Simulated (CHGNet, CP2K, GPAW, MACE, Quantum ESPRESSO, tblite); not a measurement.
# Predicting plane-wave site energies from CP2K double zeta, PBE: a vacancy of Ti in random cubic perovskite-type alloy of BaTiO3 and PbTiO3 (40 atoms)

The cell holds 40 atoms: 5 Pb, 8 Ti, 24 O and 3 Ba. Its edges and angles: a = 7.962 Å, b = 7.962 Å, c = 7.962 Å, α = 90.0°, β = 90.0°, γ = 90.0°. It derives from BaTiO3 (cubic perovskite-type), repeated 2×2×2. Cubic perovskite-type BaTiO3, 2 x 2 x 2 conventional cells, 5 of 8 Ba sites given to Pb at random (x = 0.625), lattice by Vegard's rule (cell 3.981, 3.981, 3.981, 90, 90, 90); not relaxed, displaced by a Gaussian of 0.02 Å. Then the atoms were relaxed with MACE MPA-0 medium in the fixed cell.

Calculated with Quantum ESPRESSO 7.5: PBE; plane waves, SSSP efficiency, 60/480 Ry; k-points Γ. The cheaper level is PBE; DZVP-MOLOPT-SR, GTH-PBE potentials, 800 Ry; k-points Γ. Each row is one cell with a vacancy of Ti, relaxed with MACE MPA-0 medium; both levels solve the same cells, and energies are counted from site Ti37 at each level.

```
energy from CP2K double zeta, PBE (eV)  energy from plane waves (eV)  site
                                 0.000                             0  Ti37
                                 0.412                        0.4890  Ti32
                                 0.418                        0.3960  Ti22
                                 0.475                             ?     ?
                                 0.667                        0.6001   Ti2
```

Task: Fit a straight line to the rows given and interpolate to the withheld row.

**Working.**

Take u as the energy from CP2K double zeta, PBE and v as that from plane waves.

```
  u (eV)    v (eV)
       0         0
0.412428  0.489013
0.418399  0.395998
0.667193  0.600119
```

With n = 4: mean u = 0.374505, mean v = 0.371282, Σ(u − ū)² = 0.22929, Σ(u − ū)(v − v̄) = 0.21157. Slope b = 0.21157 / 0.22929 = 0.92276; intercept a = v̄ − b ū = 0.025705.

At the withheld site u = 0.4752, and v = a + b u.

Prediction at 0.475: 0.4642 eV. The run gave 0.4659 eV, so the fit is low by 0.0017 eV (0.36 % of the value).

The slope of 0.92 says that CP2K double zeta, PBE spreads the sites about as widely as plane waves do. Taken as it stands, without the line, its value misses the withheld site by 0.0093 eV. Among the rows given, the largest miss of the fit is at 0.412, by 0.083 eV (14 % of the range of the table).

Limits: Few sites, one cell. The geometries are those of MACE MPA-0 medium, not of DFT.

Wall times in the study that this comes from, which may hold more runs than are used here, on shared hosts:

| program | run | level | formula | atoms | k-mesh | basis | hardware | runs | wall time |
| --- | --- | --- | --- | --- | --- | --- | --- | --- | --- |
| Quantum ESPRESSO's pw.x | SCF | PBE | Ba3Ti8Pb5O24 | 40 | 1×1×1 | – | 2 MPI ranks of Arm Neoverse V1 | 1 | 2.9 min |
| Quantum ESPRESSO's pw.x | SCF | PBE | Ba3Ti7Pb5O24 | 39 | 1×1×1 | – | 2 MPI ranks of Arm Neoverse V1 | 5 | 3.5 to 4.2 min each |

[Logs are printed without paths, hosts, clocks, repeated set-up lines and the standing remarks that a program may print on its own settings, such as how far it seeks lower states.]

[Hosts, paths, dates, database ids (printed as entryN), source tags and the programs' standing remarks are cut or masked in the printed files.]
